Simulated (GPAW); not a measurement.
# Near-edge structure at the P K edge of zinc-blende (GaP)₁₋ₓ(InP)ₓ at x = 0, part 2 of 2

Aim: the P K edge in zinc-blende (GaP)₁₋ₓ(InP)ₓ at x = 0, one member of a composition series.

GPAW 26.7.0; X-ray absorption from dipole matrix elements to empty bands, plane-wave PAW LDA.

So far. Step 2 (The field without a hole): The mesh shows a gap of 1.51 eV. The excited electron is kept all the same, so that all members of the series, with or without a gap, are treated alike.

**4. Spectrum with XCH, P atom 2**

The holes are 7.7 Å apart. In GPAW the data set carries the hole's charge, so charge=0 means a charged cell and charge=-1 a neutral one. The excited electron is kept in the cell, where it fills the lowest empty states and screens the hole. After the field has converged, empty bands are computed with the density fixed and the dipole matrix elements are summed.

The absorber has 4 Ga at 2.36 Å (tetrahedral).

File xas.py:

```python
import numpy as np
from ase import Atoms
from ase.parallel import parprint, paropen
from gpaw import GPAW, PW, FermiDirac, Mixer, MixerDif, setup_paths
from gpaw.test import gen
setup_paths.insert(0, '.')
gen('P', name='fch1s', xcname='LDA', corehole=(1, 0, 1), write_xml=True)
from gpaw.mpi import world
world.barrier()

atoms = Atoms('GaPGaPGaPGaPGaPGaPGaPGaP',
    cell=[[0, 5.451, 5.451],
     [5.451, 0, 5.451],
     [5.451, 5.451, 0]],
    scaled_positions=[[0, 0, 0],
     [0.125, 0.125, 0.125],
     [0, 0, 0.5],
     [0.125, 0.125, 0.625],
     [0, 0.5, 0],
     [0.125, 0.625, 0.125],
     [0, 0.5, 0.5],
     [0.125, 0.625, 0.625],
     [0.5, 0, 0],
     [0.625, 0.125, 0.125],
     [0.5, 0, 0.5],
     [0.625, 0.125, 0.625],
     [0.5, 0.5, 0],
     [0.625, 0.625, 0.125],
     [0.5, 0.5, 0.5],
     [0.625, 0.625, 0.625]],
    pbc=True)
atoms.calc = calc = GPAW(legacy_gpaw=True, mode=PW(400, force_complex_dtype=True), xc='LDA', setups={1: 'fch1s'},
    kpts={'size': (3, 3, 3), 'gamma': True}, occupations=FermiDirac(0.04),
    charge=-1, mixer=Mixer(0.1, 5, 50), maxiter=150,
    convergence={'density': 0.0001, 'eigenstates': 1e-6}, txt='scf.txt')
energy = atoms.get_potential_energy() + calc.get_reference_energy()
ef = calc.get_fermi_level()
out = dict(energy=energy, fermi=ef, forces=atoms.get_forces().tolist())
parprint(f'all-electron energy {energy:.4f} eV, Fermi level {ef:.4f} eV')
ev = np.array([[calc.get_eigenvalues(k, s) for k in range(len(calc.get_ibz_k_points()))] for s in range(calc.get_number_of_spins())])
out['homo'], out['lumo'], out['counts'] = ev[ev < ef].max(), ev[ev > ef].min(), sorted(set((ev < ef).sum((0, 2)).tolist()))
out['filled'] = (ev[:, 0] < ef).sum(1).tolist()

from ase.units import Ha
from gpaw.xas import dipole_matrix_elements
nb = int(calc.get_number_of_electrons() / 2) + 166
top, nb = nb, nb + 8 + nb // 12
nscf = calc.fixed_density(kpts={'size': (4, 4, 4), 'gamma': True}, nbands=nb,
    convergence={'bands': top, 'eigenstates': 5e-3}, maxiter=60, txt='nscf.txt')
cell = atoms.cell.array
ops = [cell.T @ U.T @ np.linalg.inv(cell.T) for U in nscf.wfs.kd.symmetry.op_scc]
filled = [32]  # bands filled in the ground state, by spin
E = np.arange(-6, 30, 0.1)
fwhm = np.interp(E, [4, 25], [0.9, 3.5])
Y, X, zero, highest = 0, 0, 1e9, 1e9
for spin in range(nscf.get_number_of_spins()):
    wfs = nscf.wfs
    mine = wfs.bd.get_slice()  # this rank's bands
    A = dipole_matrix_elements(wfs.setups[1])
    eps = np.zeros((wfs.kd.nibzkpts, nb))
    d = np.zeros((3, A.shape[1], wfs.kd.nibzkpts, nb), complex)
    for kpt in wfs.kpt_u:
        if kpt.s == spin and 1 in kpt.P_ani:
            eps[kpt.k, mine] = kpt.eps_n * Ha
            d[:, :, kpt.k, mine] = (kpt.weight * wfs.nspins / 2) ** 0.5 * np.inner(A, kpt.P_ani[1])
    world.sum(eps)
    world.sum(d)
    T = np.einsum('amkn,bmkn->abkn', d, d.conj()).real
    T = sum(np.einsum('ai,ijkn,bj->abkn', R, T, R) for R in ops) / len(ops)
    empty = np.ones_like(eps, bool) & (np.arange(nb) >= filled[spin])
    zero, highest = min(zero, eps[empty].min()), min(highest, eps[:, top - 1].min())
    lines = [(eps, T, empty)] if spin == 0 else lines + [(eps, T, empty)]
for eps, T, empty in lines:
    f = np.einsum('aakn->akn', T).reshape(3, -1)
    x = eps.ravel() - zero
    w = np.interp(x, E, fwhm) / 2.35482
    g = np.exp(-0.5 * ((E[:, None] - x) / w) ** 2) / (w * (2 * np.pi) ** 0.5)
    Y = Y + (f * empty.ravel()) @ g.T
    X = X + (f * ~empty.ravel()) @ g.T
out.update(E=E.round(2).tolist(), xas=Y.tolist(), xes=X.tolist(), zero=zero, valid=highest - zero, nk=len(eps), nb=nb)
for i in range(0, len(E), 10):
    parprint(f'{E[i]:7.2f}', *(f'{v:10.3e}' for v in Y[:, i]))
import json
with paropen('out.json', 'w') as f:
    json.dump(out, f)
```

The run is started by

```
$ OMP_NUM_THREADS=1 mpirun -n 4 gpaw python xas.py
```

Numbers of over 12 decimals in the logs are rounded to 6 here.

The log of the run:

```text
Input parameters:
  charge: -1
  convergence: {density: 0.0001,
                eigenstates: 1e-06}
  kpts: {gamma: True,
         size: (3, 3, 3)}
  maxiter: 150
  mixer: {backend: pulay,
          beta: 0.1,
          method: separate,
          nmaxold: 5,
          weight: 50}
  mode: {ecut: 400.0,
         force_complex_dtype: True,
         name: pw}
  occupations: {fixmagmom: False,
                name: fermi-dirac,
                width: 0.04}
  setups: {1: fch1s}

Initialize ...

[... PAW data sets ...]

Reference energy: -494487.734133  # eV

Spin-paired calculation

[... convergence settings ...]
Symmetries present (total): 6
  [... symmetry matrices ...]

27 k-points: 3 x 3 x 3 Monkhorst-Pack grid
6 k-points in the irreducible part of the Brillouin zone
       k-points in crystal coordinates                weights
   0:     0.00000000    0.00000000    0.00000000          1/27
   1:     0.33333333    0.00000000   -0.33333333          6/27
   2:     0.33333333    0.00000000    0.00000000          6/27
   3:     0.33333333    0.33333333   -0.33333333          6/27
   4:     0.33333333    0.33333333    0.00000000          6/27
   5:     0.33333333    0.33333333    0.33333333          2/27

Wave functions: Plane wave expansion
  Cutoff energy: 400.000 eV
  Number of coefficients (min, max): 5866, 5961
  Pulay-stress correction: 0.000000 eV/Ang^3 (de/decut=0.000000)
  Using FFTW library
  Wavefunction extrapolation:
    Improved wavefunction reuse through dual PAW basis

Occupation numbers: Fermi-Dirac:
  width: 0.0400  # eV

Eigensolver
   Davidson(niter=2)

Densities:
  Coarse grid: 36*36*36 grid
  Fine grid: 72*72*72 grid
  Total Charge: 0.000000

Density mixing:
  Method: separate
  Backend: pulay
  Linear mixing parameter: 0.1
  old densities: 5
  Width of damping distribution: 1.1
  Damping of long wavelength oscillations: 50

[... Hamiltonian set-up ...]
Number of atoms: 16
Number of atomic orbitals: 64
Number of bands in calculation: 43
Number of valence electrons: 65
Bands to converge: occupied

... initialized

Initializing position-dependent things.

Density initialized from atomic densities
Creating initial wave functions:
  43 bands from LCAO basis set

                             P
                    P
                        Ga
                      P
                Ga
             P    Ga       P

         Ga       P    Ga
                    P
              Ga
            P
                Ga
       Ga

Atomic positions and initial magnetic moments

Positions:
   0 Ga     0.000000    0.000000    0.000000    ( 0.0000,  0.0000,  0.0000)
   1 P      1.362750    1.362750    1.362750    ( 0.0000,  0.0000,  0.0000)
   2 Ga     2.725500    2.725500    0.000000    ( 0.0000,  0.0000,  0.0000)
   3 P      4.088250    4.088250    1.362750    ( 0.0000,  0.0000,  0.0000)
   4 Ga     2.725500    0.000000    2.725500    ( 0.0000,  0.0000,  0.0000)
   5 P      4.088250    1.362750    4.088250    ( 0.0000,  0.0000,  0.0000)
   6 Ga     5.451000    2.725500    2.725500    ( 0.0000,  0.0000,  0.0000)
[...]
13 P      4.088250    4.088250    6.813750    ( 0.0000,  0.0000,  0.0000)
  14 Ga     5.451000    5.451000    5.451000    ( 0.0000,  0.0000,  0.0000)
  15 P      6.813750    6.813750    6.813750    ( 0.0000,  0.0000,  0.0000)

Unit cell:
           periodic     x           y           z      points  spacing
  1. axis:    yes    0.000000    5.451000    5.451000    36     0.1748
  2. axis:    yes    5.451000    0.000000    5.451000    36     0.1748
  3. axis:    yes    5.451000    5.451000    0.000000    36     0.1748

  Lengths:   7.708878   7.708878   7.708878
  Angles:   60.000000  60.000000  60.000000

Effective grid spacing dv^(1/3) = 0.1908

iter:   1   -97.635990
iter:   2   -95.709177   -1.52  -0.82
iter:   3   -93.279665   -1.17  -0.87
iter:   4   -93.469131   -1.83  -1.15
iter:   5   -93.095139   -2.25  -1.18
iter:   6   -93.104628   -2.14  -1.69
iter:   7   -93.028701   -2.61  -1.88
iter:   8   -93.022599   -3.82  -2.42
iter:   9   -93.022306c  -4.49  -2.60
iter:  10   -93.021623c  -4.48  -2.73
iter:  11   -93.021679c  -5.10  -2.99
iter:  12   -93.021492c  -5.61  -3.10
iter:  13   -93.021462c  -6.25c -3.61
iter:  14   -93.021463c  -7.20c -3.78
iter:  15   -93.021459c  -7.71c -4.07c

Converged after 15 iterations.

Dipole moment: (-24.613078, -24.613078, -24.613078) |e|*Ang

Energy contributions relative to reference atoms: (reference = -494487.734133)

Kinetic:       +208.374993
Potential:     -188.450168
External:        +0.000000
XC:            -112.988233
Entropy (-ST):   -0.024346
Local:           +0.054122
SIC:             +0.000000
--------------------------
Free energy:    -93.033632
Extrapolated:   -93.021459

Showing only first 2 kpts
 Kpt  Band  Eigenvalues  Occupancy
  0    30      4.57147    2.00000
  0    31      4.57147    2.00000
  0    32      5.34583    2.00000
  0    33      6.20454    0.92517

  1    30      3.16341    2.00000
  1    31      4.06674    2.00000
  1    32      6.75429    0.00000
[...]
Fermi level: 6.19854

No gap
No difference between direct/indirect transitions

Forces in eV/Ang:
  0 Ga   -0.41785   -0.41785   -0.41785
  1 P     0.00000    0.00000    0.00000
  2 Ga    0.41785    0.41785   -0.41785
  3 P     0.00000    0.00000    0.07870
  4 Ga    0.41785   -0.41785    0.41785
  5 P     0.00000    0.07870    0.00000
  6 Ga    0.02295   -0.02295   -0.02295
[...]
13 P     0.00000    0.00000   -0.07870
 14 Ga    0.02295    0.02295    0.02295
 15 P     0.00000    0.00000    0.00000
Scalar-relativistic atomic LDA calculation for P (Phosphorus, Z=15)
Core hole in 1s state (1s occupation: 1.0)
450 radial gridpoints.
|------------------------------------------------|
|------------------------------------------------|
[... the atom generator's iteration count ...]

Energy contributions:
-------------------------
Kinetic:     +261.768075
XC:           -17.966184
Potential:   -505.274962
-------------------------
Total:       -261.473071

state      eigenvalue         ekin         rmax
-----------------------------------------------
1s^1.0 :   -82.316117   109.824186        0.067
2s^2.0 :    -7.841975    17.549438        0.402
2p^6.0 :    -6.203561    17.373857        0.327
3s^2.0 :    -0.984498     2.880452        1.418
3p^3.0 :    -0.625684     2.280322        1.541
-----------------------------------------------
(units: Bohr and Hartree)

Generating PAW setup
Kinetic energy of the core from tauc = 249.749155
Cutoffs:
rc(s)=1.800
rc(p)=1.800
rc(d)=1.800
rc(vbar)=1.620
rc(comp)=1.800
rc(nct)=1.800

Kinetic energy of the core states: 249.166204
Charge: 1.0
Core electrons: 9.0
Valence electrons: 5.0
Pseudo-core charge: 0.082129
Shape function alpha=3.086
Pseudo-electron charge 5.474914
state    eigenvalue         norm
--------------------------------
3s(2) :    -0.984498     1.193424
*s    :     0.015502
3p(3) :    -0.625684     1.001979
*p    :     0.374316
*d    :     0.000000
--------------------------------

Diagonalizing with gridspacing h=0.050

state   all-electron     PAW
-------------------------------
3s:      -0.984498    -0.984928
3p:      -0.625684    -0.626173
*d:                   -0.152187
*f:                   -0.017358
-------------------------------
all-electron energy -494580.7556 eV, Fermi level 6.1985 eV
[...]
27.00  3.119e-06  3.119e-06  3.119e-06
  28.00  2.842e-06  2.842e-06  2.842e-06
  29.00  2.608e-06  2.608e-06  2.608e-06
```

Elapsed: 1.7 min, on 4 MPI ranks of Arm Neoverse V2, shared host; peak memory 0.42 GiB.

The P K spectrum, P atom 2, excited-electron core hole (neutral cell) (energy from the bottom of the conduction band, which holds the excited electron; intensity scaled to a mean of 1 over the first 20 eV):

```csv
E (eV),intensity
-2.00,0.00
-1.25,0.00
-0.50,0.00
0.25,0.18
1.00,1.19
1.75,1.56
2.50,1.12
3.25,1.41
4.00,2.20
4.75,1.22
5.50,0.89
6.25,1.19
7.00,1.50
7.75,1.04
8.50,1.03
9.25,0.95
10.00,0.76
10.75,0.72
11.50,0.77
12.25,0.86
13.00,0.93
13.75,0.97
14.50,0.90
15.25,0.80
16.00,0.77
16.75,0.78
17.50,0.79
18.25,0.76
19.00,0.72
19.75,0.71
20.50,0.72
21.25,0.70
22.00,0.67
22.75,0.66
23.50,0.72
24.25,0.81
25.00,0.88
```

Main maxima below 24 eV (height): 1.5 eV (1.64), 3.8 eV (2.32), 6.8 eV (1.53), 8.7 eV (1.04) and 13.6 eV (0.97). A K edge sees empty p states on the absorber.

The total-energy difference is 2147.30 eV. One term is added: -15.84 eV, since the hole is spin-paired here and a spin-polarised one costs that much less in the free atom (computed apart). The photon energy is then 2131.46 eV. The functional leaves an error in such absolute values: in the free atom LDA prices this hole 8.5 eV below PBE (computed apart), and PBE is itself good to a few eV.

**5. Cell without a hole, the energy reference**

The absorbing element, whose data set is made anew, changes for the next run, so it gets a reference energy of its own.

File scf.py:

```python
import numpy as np
from ase import Atoms
from ase.parallel import parprint, paropen
from gpaw import GPAW, PW, FermiDirac, Mixer, MixerDif, setup_paths
from gpaw.test import gen
setup_paths.insert(0, '.')
gen('Ga', name='nch1s', xcname='LDA', corehole=(1, 0, 0), write_xml=True)
from gpaw.mpi import world
world.barrier()

atoms = Atoms('GaPGaPGaPGaPGaPGaPGaPGaP',
    cell=[[0, 5.451, 5.451],
     [5.451, 0, 5.451],
     [5.451, 5.451, 0]],
    scaled_positions=[[0, 0, 0],
     [0.125, 0.125, 0.125],
     [0, 0, 0.5],
     [0.125, 0.125, 0.625],
     [0, 0.5, 0],
     [0.125, 0.625, 0.125],
     [0, 0.5, 0.5],
     [0.125, 0.625, 0.625],
     [0.5, 0, 0],
     [0.625, 0.125, 0.125],
     [0.5, 0, 0.5],
     [0.625, 0.125, 0.625],
     [0.5, 0.5, 0],
     [0.625, 0.625, 0.125],
     [0.5, 0.5, 0.5],
     [0.625, 0.625, 0.625]],
    pbc=True)
atoms.calc = calc = GPAW(legacy_gpaw=True, mode=PW(400, force_complex_dtype=True), xc='LDA', setups={0: 'nch1s'},
    kpts={'size': (3, 3, 3), 'gamma': True}, occupations=FermiDirac(0.02),
    charge=0, mixer=Mixer(0.1, 5, 50), maxiter=150,
    convergence={'density': 0.0001, 'eigenstates': 1e-6}, txt='scf.txt')
energy = atoms.get_potential_energy() + calc.get_reference_energy()
ef = calc.get_fermi_level()
out = dict(energy=energy, fermi=ef, forces=atoms.get_forces().tolist())
parprint(f'all-electron energy {energy:.4f} eV, Fermi level {ef:.4f} eV')
ev = np.array([[calc.get_eigenvalues(k, s) for k in range(len(calc.get_ibz_k_points()))] for s in range(calc.get_number_of_spins())])
out['homo'], out['lumo'], out['counts'] = ev[ev < ef].max(), ev[ev > ef].min(), sorted(set((ev < ef).sum((0, 2)).tolist()))
out['filled'] = (ev[:, 0] < ef).sum(1).tolist()
import json
with paropen('out.json', 'w') as f:
    json.dump(out, f)
```

The run is started by

```
$ OMP_NUM_THREADS=1 mpirun -n 4 gpaw python scf.py
```

The log of the run:

```text
Input parameters:
  convergence: {density: 0.0001,
                eigenstates: 1e-06}
  kpts: {gamma: True,
         size: (3, 3, 3)}
  maxiter: 150
  mixer: {backend: pulay,
          beta: 0.1,
          method: separate,
          nmaxold: 5,
          weight: 50}
  mode: {ecut: 400.0,
         force_complex_dtype: True,
         name: pw}
  occupations: {fixmagmom: False,
                name: fermi-dirac,
[...]
4s(2) :    -0.336865     1.140380
*s    :     0.663135
4p(1) :    -0.100461     1.012264
*p    :     0.899539
*d    :     0.000000
--------------------------------

Diagonalizing with gridspacing h=0.050

state   all-electron     PAW
-------------------------------
4s:      -0.336865    -0.337024
4p:      -0.100461    -0.100552
*d:                    0.030615
*f:                    0.065359
-------------------------------
all-electron energy -496728.0557 eV, Fermi level 5.2194 eV
[key lines of the parts left out:]
Converged after 15 iterations.
Dipole moment: (-24.382462, -24.382462, -24.382462) |e|*Ang
Free energy:    -82.760467
Fermi level: 5.21938
```

Wall time 11 s (4 MPI ranks); peak memory 0.28 GiB.

Reference energy: -496728.056 eV with the cores included.

**6. Spectrum with XCH, Ga atom 1**

The holes are 7.7 Å apart. The excited electron is kept in the cell, where it fills the lowest empty states and screens the hole. After the field has converged, empty bands are computed with the density fixed and the dipole matrix elements are summed.

The absorber has 4 P at 2.36 Å (tetrahedral).

xas.py: that of step 4 with these lines changed.

```diff
@@ -6,3 +6,3 @@
 setup_paths.insert(0, '.')
-gen('P', name='fch1s', xcname='LDA', corehole=(1, 0, 1), write_xml=True)
+gen('Ga', name='fch1s', xcname='LDA', corehole=(1, 0, 1), write_xml=True)
 from gpaw.mpi import world
@@ -31,3 +31,3 @@
     pbc=True)
-atoms.calc = calc = GPAW(legacy_gpaw=True, mode=PW(400, force_complex_dtype=True), xc='LDA', setups={1: 'fch1s'},
+atoms.calc = calc = GPAW(legacy_gpaw=True, mode=PW(400, force_complex_dtype=True), xc='LDA', setups={0: 'fch1s'},
     kpts={'size': (3, 3, 3), 'gamma': True}, occupations=FermiDirac(0.04),
@@ -53,3 +53,3 @@
 E = np.arange(-6, 30, 0.1)
-fwhm = np.interp(E, [4, 25], [0.9, 3.5])
+fwhm = np.interp(E, [4, 25], [1.82, 3.5])
 Y, X, zero, highest = 0, 0, 1e9, 1e9
@@ -58,3 +58,3 @@
     mine = wfs.bd.get_slice()  # this rank's bands
-    A = dipole_matrix_elements(wfs.setups[1])
+    A = dipole_matrix_elements(wfs.setups[0])
     eps = np.zeros((wfs.kd.nibzkpts, nb))
@@ -62,5 +62,5 @@
     for kpt in wfs.kpt_u:
-        if kpt.s == spin and 1 in kpt.P_ani:
+        if kpt.s == spin and 0 in kpt.P_ani:
             eps[kpt.k, mine] = kpt.eps_n * Ha
-            d[:, :, kpt.k, mine] = (kpt.weight * wfs.nspins / 2) ** 0.5 * np.inner(A, kpt.P_ani[1])
+            d[:, :, kpt.k, mine] = (kpt.weight * wfs.nspins / 2) ** 0.5 * np.inner(A, kpt.P_ani[0])
     world.sum(eps)
```

The run is started by

```
$ OMP_NUM_THREADS=1 mpirun -n 4 gpaw python xas.py
```

The log of the run:

```text
Input parameters:
  charge: -1
  convergence: {density: 0.0001,
                eigenstates: 1e-06}
  kpts: {gamma: True,
         size: (3, 3, 3)}
  maxiter: 150
  mixer: {backend: pulay,
          beta: 0.1,
          method: separate,
          nmaxold: 5,
          weight: 50}
  mode: {ecut: 400.0,
         force_complex_dtype: True,
         name: pw}
  occupations: {fixmagmom: False,
[...]
*p    :     0.576803
*d    :     0.000000
--------------------------------

Diagonalizing with gridspacing h=0.050

state   all-electron     PAW
-------------------------------
4s:      -0.729245    -0.729478
4p:      -0.423197    -0.423398
*d:                   -0.111370
*f:                   -0.021469
-------------------------------
all-electron energy -486346.5570 eV, Fermi level 6.1175 eV
[...]
28.00  1.432e-07  1.432e-07  1.432e-07
  29.00  1.458e-07  1.458e-07  1.458e-07
[key lines of the parts left out:]
Converged after 16 iterations.
Dipole moment: (-24.539734, -24.539734, -24.539734) |e|*Ang
Free energy:    -90.832842
Fermi level: 6.11750
```

Run time: 55 s. Hardware: 4 MPI ranks; peak memory 0.42 GiB; 3.7 min of CPU time.

The Ga K spectrum, Ga atom 1, excited-electron core hole (neutral cell) (energy from the bottom of the conduction band, which holds the excited electron; intensity scaled to a mean of 1 over the first 20 eV):

```csv
E (eV),intensity
-2.0,0.00
-1.0,0.01
0.0,0.15
1.0,0.55
2.0,1.02
3.0,1.47
4.0,1.71
5.0,1.32
6.0,0.94
7.0,0.93
8.0,0.95
9.0,0.88
10.0,1.00
11.0,1.13
12.0,1.09
13.0,1.01
14.0,0.99
15.0,0.93
16.0,0.88
17.0,0.90
18.0,0.89
19.0,0.81
20.0,0.78
21.0,0.81
22.0,0.80
23.0,0.74
24.0,0.69
25.0,0.69
```

Main maxima below 25 eV (height): 3.8 eV (1.72), 7.6 eV (0.97) and 11.2 eV (1.13). 

The energy difference (zero at 10381 eV) isn't read as a photon energy: for so heavy an absorber the terms left out (the hole's spin, the functional's error) amount to tens of eV or more.

**7. Results**

```yaml
absorber_and_edge: P K, atom 2 of the ground-state input (counted from 1)
surroundings: 4 Ga at 2.36 Å (tetrahedral)
highest_intensity_below_16_ev: 3.8 eV above the zero, height 2.32
photon_energy_of_the_zero_with_the_added_terms: 2131.5 eV (raw 2147.3 eV; LDA puts this hole about 8 eV below PBE, itself good to a few eV)
```

**Reading.** The P K edge of atom 2, with 4 Ga at 2.36 Å (tetrahedral), has its highest intensity of the first 16 eV at 3.8 eV above the zero, near 2135 eV in photon energy (LDA puts this hole about 8 eV below PBE, itself good to a few eV), 2.3 times the mean level of the first 20 eV (Gaussian full width 0.9 eV up to 4 eV, rising linearly to 3.5 eV at 25 eV). The mesh is coarse (0.25 Å⁻¹ between points), so small maxima may be mesh ripples. Lifetime broadening is put in by hand, and intensities beyond about 20 eV depend on it and on the partial waves; weight that the partial waves miss at high energy is lost.

[Banner, clock and machine lines of the logs are left out without a mark of their own.]

[Logs are printed without paths, hosts, clocks, repeated set-up lines and the standing remarks that a program may print on its own settings, such as how far it seeks lower states.]

[Hosts, paths, dates, database ids (printed as entryN), source tags and the programs' standing remarks are cut or masked in the printed files.]

[Lists of maxima count a maximum above −3 eV only where it reaches 4 % of the highest in the window and stands out from its surroundings by 2 % of it (1.5 % where it reaches 55 %); shoulders and weaker maxima are passed over, and of the rest the first, up to two pre-edge ones and the few strongest are named.]
